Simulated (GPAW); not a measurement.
## VSi2As4 monolayer: simulated STM images

What would a tunnelling microscope show on VSi2As4 monolayer?

Calculated with GPAW 26.7.0; GPAW, PAW setups; layer in a repeated cell with vacuum, relaxation of atoms and in-plane cell, in the first sound run; inputs show where later runs differ.

## (1) Starting point

The cell holds 7 atoms: 4 As, 2 Si and 1 V. Its edges and angles: a = 3.630 Å, b = 3.630 Å, c = 26.879 Å, α = 90.0°, β = 90.0°, γ = 120.0°. Vacuum lies along c.

## (2) Relaxation

Forces are removed first; all later runs use this geometry.

run.py reads:

```python
import json
import numpy as np
from ase import Atoms
from ase.filters import FrechetCellFilter
from ase.optimize import BFGS
from gpaw import GPAW, PW

slab = Atoms(
    ['As', 'Si', 'As', 'V', 'As', 'Si', 'As'],
    positions=[
        [0.00000, 0.00000, 9.00000],
        [-0.00000, 2.09578, 9.76197],
        [-0.00000, 2.09578, 11.99197],
        [0.00000, 0.00000, 13.43935],
        [-0.00000, 2.09578, 14.88673],
        [-0.00000, 2.09578, 17.11673],
        [0.00000, 0.00000, 17.87870]],
    cell=[[3.63, 0.0, 0.0], [-1.815, 3.14367, 0.0], [0.0, 0.0, 26.8787]],
    pbc=[True, True, True],
    magmoms=[0.0, 0.0, 0.0, 1.0, 0.0, 0.0, 0.0])

slab.calc = GPAW(mode=PW(600), xc='PBE', kpts={'size': (9, 9, 1), 'gamma': True},
                 occupations={'name': 'fermi-dirac', 'width': 0.05}, nbands='200%',
                 convergence={'density': 1e-05}, maxiter=200,
                 symmetry={'tolerance': 1e-3}, txt='slab.txt')
result = {}
# The in-plane cell is free; stress needs a cell that repeats along all three vectors
path = []
opt = BFGS(FrechetCellFilter(slab, mask=[1, 1, 0, 0, 0, 1]), maxstep=0.2)
opt.attach(lambda: path.append((slab.get_potential_energy(), slab.positions.tolist(), slab.get_forces().tolist())))
result['relaxed'] = bool(opt.run(fmax=0.02, steps=45))
result['path'] = path
result['cell'] = slab.cell.tolist()
print('in-plane lattice', slab.cell.cellpar().round(4)[[0, 1, 5]])
energy = slab.get_potential_energy()
fermi = slab.calc.get_fermi_level()
v = slab.calc.get_electrostatic_potential().mean((0, 1)) - fermi
n = slab.calc.get_pseudo_density().mean((0, 1))
L = slab.cell[2, 2]
z = np.arange(len(v)) * L / len(v)
low, high = slab.positions[:, 2].min(), slab.positions[:, 2].max()
below, above = np.interp([low - 6.8, high + 6.8], z, v)
slopes = [np.interp(x, z, np.gradient(v, z)) for x in (low - 6.8, high + 6.8)]
eps = np.array([[slab.calc.get_eigenvalues(k, s) for k in range(len(slab.calc.get_ibz_k_points()))]
                for s in range(slab.calc.get_number_of_spins())]) - fermi
top, bottom = eps[eps < 0].max(), eps[eps > 0].min()
dipole = slab.get_dipole_moment()[2]
print(f'energy {energy:.4f} eV, Fermi level {fermi:.4f} eV, dipole {dipole:.5f} e A')
print(f'potential 6.8 A off the faces, from the Fermi level: lower {below:.4f} eV, upper {above:.4f} eV')
print(f'slope of the potential there: lower {slopes[0]:.5f}, upper {slopes[1]:.5f} eV/A')
print(f'nearest levels on the mesh: {top:.4f} and {bottom:.4f} eV')
print('magnetic moment', round(slab.get_magnetic_moment(), 3))
result.update(energy=energy, fermi=fermi, dipole=dipole, below=below, above=above, slopes=slopes, edges=[top, bottom],
              z=z.tolist(), v=v.tolist(), n=n.tolist(), positions=slab.positions.tolist(),
              forces=slab.get_forces(apply_constraint=False).tolist(), moments=slab.get_magnetic_moments().tolist())
json.dump(result, open('result.json', 'w'))
```

Command:

```
> OMP_NUM_THREADS=1 OPENBLAS_NUM_THREADS=1 python run.py
```

The program printed:

```text
Step          Energy          fmax
BFGS:    0      -37.201468        3.410698
BFGS:    1      -37.674251        2.880515
BFGS:    2      -38.451721        1.155315
BFGS:    3      -38.491720        0.802184
BFGS:    4      -38.578328        0.741086
BFGS:    5      -38.679017        0.746502
BFGS:    6      -38.744125        0.438282
BFGS:    7      -38.761299        0.242448
BFGS:    8      -38.765972        0.259198
BFGS:    9      -38.770999        0.250273
BFGS:   10      -38.776742        0.216939
BFGS:   11      -38.783372        0.240681
BFGS:   12      -38.788388        0.185434
BFGS:   13      -38.790476        0.102028
BFGS:   14      -38.791021        0.030620
BFGS:   15      -38.791109        0.008165
in-plane lattice [  3.6416   3.6416 120.    ]
energy -38.7887 eV, Fermi level 0.1363 eV, dipole -0.00015 e A
potential 6.8 A off the faces, from the Fermi level: lower 4.9644 eV, upper 4.9644 eV
slope of the potential there: lower -0.00002, upper 0.00002 eV/A
nearest levels on the mesh: -0.0812 and 0.0720 eV
magnetic moment 0.976
```

Wall time 59 min (1 thread of Arm Neoverse V2, shared host); peak memory 1 GiB.

This step gave:

```
dipole along the normal                    : -1.54e-4 e·Å
levels nearest the Fermi level on the mesh : -0.08125, 0.07198 eV from the Fermi level
site moments                               : -7.93e-4, 0.008710, -0.05038, 0.9191, -0.05038, 0.008710, -7.93e-4 μB
sum of the site moments                    : 0.8342 μB
```

The electrostatic potential energy of an electron (without an applied field's), less the Fermi level, planar mean oscillates, so the rows of the table below give means over windows of 1 Å about each position, cut where the curve ends. Its maxima inside the range that stand out by 2 % of the span (Å: eV): 9.2: -9.38, 10.8: 2.06, 12.7: -4.77, 14.1: -4.74, 16.0: 2.06, 17.7: -9.38. Its minima: 8.6: -14.4, 9.6: -11.3, 12.0: -12.8, 13.4: -10.9, 14.9: -12.8, 17.3: -11.3, 18.3: -14.4.

Electrostatic potential energy of an electron (without an applied field's), less the Fermi level, planar mean against z; means over each step:

z (Å), electrostatic potential energy of an electron (without an applied field's), less the Fermi level, planar mean (eV) and a bar from the least value:
```
        0        5.0 ##############################
        1        5.0 ##############################
        2        5.0 ##############################
        3        5.0 ##############################
        4        5.0 ##############################
        5        5.0 ##############################
        6        4.9 ##############################
        7        4.1 ############################
        8       -5.2 ############
        9      -11.3 #
       10       -5.9 ##########
       11        0.6 ######################
       12       -9.6 ####
       13       -7.4 ########
       14       -6.9 #########
       15       -9.1 #####
       16        1.0 #######################
       17       -7.3 ########
       18      -11.6 
       19       -3.2 ###############
       20        4.4 #############################
       21        4.9 ##############################
       22        5.0 ##############################
       23        5.0 ##############################
       24        5.0 ##############################
       25        5.0 ##############################
       26        5.0 ##############################
```

The pseudo valence density, planar mean by z:

```csv
z (Å),"pseudo valence density, planar mean (e/Å³)"
5.0,1.0e-4
5.5,4.1e-4
6.0,0.00168
6.5,0.00690
7.0,0.0281
7.5,0.104
8.0,0.247
8.5,0.194
9.0,0.385
9.5,0.261
10.0,0.178
10.5,0.135
11.0,0.145
11.5,0.239
12.0,0.177
12.5,0.348
13.0,0.598
13.5,1.27
14.0,0.451
14.5,0.322
15.0,0.180
15.5,0.221
16.0,0.133
16.5,0.144
17.0,0.187
17.5,0.305
18.0,0.364
18.5,0.191
19.0,0.222
19.5,0.0760
20.0,0.0197
20.5,0.00479
21.0,0.00117
21.5,2.8e-4
22.0,7.1e-5
```

Site moment by atom:

```csv
atom,site moment (μB)
As1,-0.001
Si2,0.009
As3,-0.050
V4,0.919
As5,-0.050
Si6,0.009
As7,-0.001
```

The relaxation lowered the energy of the cell by 1.59 eV (energies extrapolated to zero smearing; the optimiser's log prints free energies). The largest force left on a free atom is 0.0082 eV/Å.

## (3) The slab's potential

With the geometry fixed, the planar mean of the potential gives the vacuum level on each side.

This step: GPAW, PAW setups; slab in vacuum (GPAW 26.7.0).

The cell differs from the one that the last finished run ended in (c 26.879 → 27.870 Å).

run.py reads:

```python
import json
import numpy as np
from ase import Atoms
from ase.dft.stm import STM
from gpaw import GPAW, PW

slab = Atoms(
    ['As', 'Si', 'As', 'V', 'As', 'Si', 'As'],
    positions=[
        [0.00000, 0.00000, 9.00000],
        [-0.00000, 2.10247, 10.11776],
        [-0.00000, 2.10247, 12.49730],
        [0.00000, -0.00000, 13.93486],
        [-0.00000, 2.10247, 15.37243],
        [-0.00000, 2.10247, 17.75196],
        [0.00000, 0.00000, 18.86973]],
    cell=[[3.64159, 0.0, 0.0], [-1.82079, 3.15371, 0.0], [0.0, 0.0, 27.8697]],
    pbc=[True, True, False],
    magmoms=[0.0, 0.0, 0.0, 1.0, 0.0, 0.0, 0.0])

slab.calc = GPAW(mode=PW(400), xc='PBE', kpts={'size': (9, 9, 1), 'gamma': True},
                 occupations={'name': 'fermi-dirac', 'width': 0.05}, nbands='200%',
                 convergence={'density': 1e-05}, maxiter=200,
                 poissonsolver={'dipolelayer': 'xy'},
                 symmetry={'tolerance': 1e-3}, txt='slab.txt')
result = {}
energy = slab.get_potential_energy()
fermi = slab.calc.get_fermi_level()
v = slab.calc.get_electrostatic_potential().mean((0, 1)) - fermi
n = slab.calc.get_pseudo_density().mean((0, 1))
L = slab.cell[2, 2]
z = np.arange(len(v)) * L / len(v)
low, high = slab.positions[:, 2].min(), slab.positions[:, 2].max()
below, above = np.interp([low - 6.8, high + 6.8], z, v)
slopes = [np.interp(x, z, np.gradient(v, z)) for x in (low - 6.8, high + 6.8)]
eps = np.array([[slab.calc.get_eigenvalues(k, s) for k in range(len(slab.calc.get_ibz_k_points()))]
                for s in range(slab.calc.get_number_of_spins())]) - fermi
top, bottom = eps[eps < 0].max(), eps[eps > 0].min()
dipole = slab.get_dipole_moment()[2]
print(f'energy {energy:.4f} eV, Fermi level {fermi:.4f} eV, dipole {dipole:.5f} e A')
print(f'potential 6.8 A off the faces, from the Fermi level: lower {below:.4f} eV, upper {above:.4f} eV')
print(f'slope of the potential there: lower {slopes[0]:.5f}, upper {slopes[1]:.5f} eV/A')
print(f'nearest levels on the mesh: {top:.4f} and {bottom:.4f} eV')
print('magnetic moment', round(slab.get_magnetic_moment(), 3))
result.update(energy=energy, fermi=fermi, dipole=dipole, below=below, above=above, slopes=slopes, edges=[top, bottom],
              z=z.tolist(), v=v.tolist(), n=n.tolist(), positions=slab.positions.tolist(),
              forces=slab.get_forces(apply_constraint=False).tolist(), moments=slab.get_magnetic_moments().tolist())

# Images need the states of the whole zone, up to time reversal
slab.calc = slab.calc.fixed_density(symmetry={'point_group': False}, txt='states.txt', nbands='260%',
                                    convergence={'bands': 'CBM+0.8'})
stm = STM(slab)
result['stm'] = []
for bias in [-0.5, 0.5]:
    height = high + 3.0
    current = stm.get_averaged_current(bias, height)
    x, y, h = stm.scan(bias, current)
    i, f = divmod(height / L * stm.ldos.shape[2], 1)
    I = abs((1 - f) * stm.ldos[:, :, int(i)] + f * stm.ldos[:, :, int(i) + 1])
    print(f'bias {bias} V: mean current at 3.0 A {current:.4e}, corrugation {np.ptp(h):.4f} A')
    result['stm'].append(dict(bias=bias, current=current, h=(h - high).tolist(), I=I.tolist()))
json.dump(result, open('result.json', 'w'))
```

The program printed:

```text
energy -38.7671 eV, Fermi level -0.0446 eV, dipole 0.00038 e A
potential 6.8 A off the faces, from the Fermi level: lower 4.9682 eV, upper 4.9598 eV
slope of the potential there: lower -0.00003, upper 0.00004 eV/A
nearest levels on the mesh: -0.0808 and 0.0715 eV
magnetic moment 0.975
bias -0.5 V: mean current at 3.0 A 1.1153e-05, corrugation 0.3172 A
bias 0.5 V: mean current at 3.0 A 2.5167e-06, corrugation 0.3067 A
```

It took 8.4 min on 1 thread; peak memory 0.9 GiB.

Numbers from this step:

```
dipole along the normal                    : 3.80e-4 e·Å
levels nearest the Fermi level on the mesh : -0.08078, 0.07146 eV from the Fermi level
upper work function                        : 4.960 eV
lower work function                        : 4.968 eV
site moments                               : -7.81e-4, 0.008714, -0.05028, 0.9176, -0.05028, 0.008714, -7.81e-4 μB
corrugation -0.5                           : 0.3172 Å
corrugation 0.5                            : 0.3067 Å
sum of the site moments                    : 0.8329 μB
```

The electrostatic potential energy of an electron (without an applied field's), less the Fermi level, planar mean oscillates, so the rows of the table below give means over windows of 1.75 Å about each position, cut where the curve ends. Its maxima inside the range that stand out by 2 % of the span (Å: eV): 9.6: -9.39, 11.4: 2.05, 13.2: -4.71, 14.7: -4.71, 16.5: 2.05, 18.3: -9.40. Its minima: 9.1: -14.3, 10.0: -11.2, 12.5: -12.8, 13.9: -10.9, 15.4: -12.8, 17.9: -11.2, 18.8: -14.3.

Table of electrostatic potential energy of an electron (without an applied field's), less the Fermi level, planar mean by z; means over each step:

z (Å), electrostatic potential energy of an electron (without an applied field's), less the Fermi level, planar mean (eV) and a bar from the least value:
```
     0.88        5.0 ##############################
     2.62        5.0 ##############################
     4.38        5.0 ##############################
     6.12        4.9 ##############################
     7.88        1.1 #######################
     9.62      -11.0 
    11.38       -1.3 ##################
    13.12       -8.7 ####
    14.88       -8.5 #####
    16.62       -1.2 ##################
    18.38      -11.1 
    20.12        2.1 #########################
    21.88        4.9 ##############################
    23.62        5.0 ##############################
    25.38        5.0 ##############################
    27.12        5.0 ##############################
```

Table of pseudo valence density, planar mean by z:

```csv
z (Å),"pseudo valence density, planar mean (e/Å³)"
5,2.3e-5
6,4.1e-4
7,0.00691
8,0.105
9,0.201
10,0.261
11,0.135
12,0.240
13,0.351
14,1.26
15,0.317
16,0.218
17,0.145
18,0.306
19,0.191
20,0.0757
21,0.00490
22,2.9e-4
23,1.7e-5
```

Tip height over the top atom over a1 and a2. Sample bias -0.5 V, constant current at the mean current 3.0 Å over the top atom.

Ten even steps from '_' (2.85 Å) to '@' (3.17 Å):
```
@@@@@@%%**++--::....::--++**%%@@@@@@
@@@@%%##++==::......::==++##%%@@@@@@
%%%%##++==--........--==++##%%%%@@@@
##**++==--..______..--==++**##%%%%%%
**++==--..________..--==++****####**
==--::..__________..::--==++++++++++
--::....________....::----========--
::......______......::::----------::
::................::::::::::::::::::
::::::------::::::::..............::
----========----::::....____....::::
==++++++++++==----::..______..::----
****####****++==--::..____..::--==++
##%%%%%%##**++==--::......::--==++**
%%@@@@%%%%##++==--::....::--==++##%%
@@@@@@@@%%##++==--::..::--==++##%%@@
@@@@@@@@%%**++--::::::::--++**%%@@@@
@@@@@@%%##**==--::::::--==**##%%@@@@
```
Columns: a1 from 0 to 0.944; rows upwards: a2 from 0 to 0.944.

Local density of states summed over the bias window over a1 and a2. Sample bias -0.5 V, constant height 3.0 Å over the top atom.

Ten even steps from '0' (0.82 × 1e-5 arbitrary) to '9' (1.71 × 1e-5 arbitrary):
```
998653211112356899
886542110112456889
765421100112456788
654211000112456666
432110000112345555
321100000112334443
211000000112223322
110000000111122211
111111111111111111
111111111110000011
222222221100000011
334443321100000112
455554322100001223
666665432100012345
788765432100123456
898865421111124568
999865321111235689
998764321112346789
```
Columns: a1 from 0 to 0.944; rows upwards: a2 from 0 to 0.944.

Tip height over the top atom over a1 and a2. Sample bias 0.5 V, constant current at the mean current 3.0 Å over the top atom.

Ten even steps from '0' (2.85 Å) to '9' (3.16 Å):
```
333445666666544333
334566778776654333
345678888887654333
446788999887644333
456889999886543333
467899999876433333
567899998765432234
568899988654322234
567888876543211234
567888765421101124
566776654310000134
456665443210001234
445544332100001233
444443322110112233
333333322211222333
333333333323333333
333333344444433333
333344455555444333
```
Columns: a1 from 0 to 0.944; rows upwards: a2 from 0 to 0.944.

Local density of states summed over the bias window over a1 and a2. Sample bias 0.5 V, constant height 3.0 Å over the top atom.

Values in units of 1e-6 arbitrary, 12 rows by 16 columns, each cell a mean:
```
2.1 2.2 2.3 2.5 2.7 2.9 3.0 3.0 3.0 2.9 2.8 2.6 2.5 2.3 2.1 2.1
2.2 2.4 2.6 2.8 3.1 3.3 3.4 3.4 3.3 3.2 3.0 2.7 2.5 2.3 2.1 2.1
2.4 2.6 2.9 3.2 3.5 3.6 3.7 3.6 3.5 3.2 2.9 2.6 2.4 2.2 2.2 2.2
2.5 2.8 3.2 3.4 3.6 3.7 3.7 3.6 3.4 3.1 2.8 2.5 2.3 2.2 2.2 2.3
2.6 3.0 3.3 3.5 3.7 3.7 3.6 3.4 3.1 2.7 2.4 2.2 2.1 2.0 2.1 2.3
2.7 3.0 3.3 3.5 3.5 3.5 3.3 3.1 2.7 2.4 2.1 1.9 1.9 1.9 2.1 2.3
2.6 2.9 3.1 3.2 3.2 3.1 2.8 2.6 2.2 2.0 1.8 1.7 1.7 1.9 2.1 2.3
2.6 2.7 2.9 2.9 2.8 2.7 2.5 2.2 2.0 1.8 1.7 1.7 1.7 1.9 2.1 2.3
2.4 2.5 2.5 2.5 2.4 2.3 2.2 2.0 1.8 1.7 1.7 1.7 1.8 2.0 2.1 2.3
2.3 2.3 2.3 2.3 2.2 2.2 2.1 2.0 1.9 1.9 1.9 1.9 2.0 2.1 2.2 2.2
2.1 2.1 2.1 2.1 2.2 2.2 2.2 2.2 2.2 2.2 2.2 2.2 2.2 2.2 2.1 2.1
2.1 2.1 2.1 2.2 2.3 2.4 2.5 2.5 2.6 2.5 2.5 2.4 2.3 2.2 2.1 2.1
```
Columns: a1 from 0 to 0.944; rows upwards: a2 from 0 to 0.944.

The potential is flat to 3.6e-5 eV/Å where it is read, so the vacuum is wide enough.

## (4) Summary of results

| Quantity | Value |
| --- | --- |
| work function, upper and lower face | 4.960 and 4.968 eV |
| dipole along the normal | 3.8e-4 e Å, near the numerical noise |
| corrugation at -0.5 V | 0.317 Å |
| corrugation at 0.5 V | 0.307 Å |

**Reading.** The tip height varies by 0.31 to 0.32 Å over the cell, much the same at every bias tried. Negative sample bias images filled states, positive bias empty ones. The images are of Tersoff-Hamann type: an s-wave tip, no tip-sample forces, heights closer than in a microscope. The small printed dipole stands for a step of -6.0 meV from the lower to the upper face, and the probes find -8.4 meV; values this small are near the numerical noise of both. One magnetic start was tried; another order may lie lower. The layer's cell and atoms come from the relaxation; spin-orbit coupling and temperature are left out.

[Logs are printed without paths, hosts, clocks, repeated set-up lines and the standing remarks that a program may print on its own settings, such as how far it seeks lower states.]

[Hosts, paths, dates, database ids (printed as entryN), source tags and the programs' standing remarks are cut or masked in the printed files.]
